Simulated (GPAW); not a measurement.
Computed results, one entry a study.

### Ballistic transport through a Ti chain with a Ge atom on top of one atom, cheap and dear

The cell holds 16 atoms: 15 Ti and 1 Ge. Its edges and angles: a = 9.000 Å, b = 9.000 Å, c = 34.500 Å, α = 90.0°, β = 90.0°, γ = 90.0°. Regions: left lead, 7 atoms (7 Ti); channel, 2 atoms (1 Ti and 1 Ge); right lead, 7 atoms (7 Ti). Vacuum lies along a and b. The structure is stacked along c, and the current runs across the ab planes.

| Property | Result |
| --- | --- |
| method | GPAW LCAO, PAW setups; Landauer transmission from Green's functions with principal layers (ASE), zero bias (and 1 further level or step) |
| program | GPAW 26.7.0 |
| settings of one run | DZP basis, PBE, grid spacing 0.2 Å, smearing width 0.1 eV, energies (-2, 2, 0.05) eV, broadening 0.0001 eV, 1×1×3 SCF mesh, 10 k-points along the leads, period 11.5 Å, temperature 300 K, bias (0.1, 0.2, 0.5, 1, 1.5, 2) V |
| cost | 5 runs, 17 min in all on 1 thread of Arm Neoverse V1, shared host (the runs of this entry) |
| notes | The geometry was built from estimated bond lengths and not relaxed, so the numbers describe this model structure. The run had no spin polarisation, so a magnetic state, which chains and small molecules with open shells often have, wasn’t tested. The currents use the zero-bias T(E) throughout, which holds only while the bias is small against the distance to the nearest feature. Within about eight thermal energies of the Fermi level ln T(E) bends sharply from one computed energy to the next, or the lead’s channel count changes, so the thermal averages, above all the thermopower, rest on an interpolation that may be rough. |
| conductance | 2.42 G₀ |
| transmission at the Fermi level, mean of the spins | 2.26 |

In the dzp basis the junction conducts 2.42 G₀ at 300 K, with T = 2.26 a spin at the Fermi level; the sz basis reaches that conductance within 10 %. At the Fermi level the three most open eigenchannels pass 0.99, 0.99 and 0.24.

[Hosts, paths, dates, database ids (printed as entryN), source tags and the programs' standing remarks are cut or masked in the printed files.]
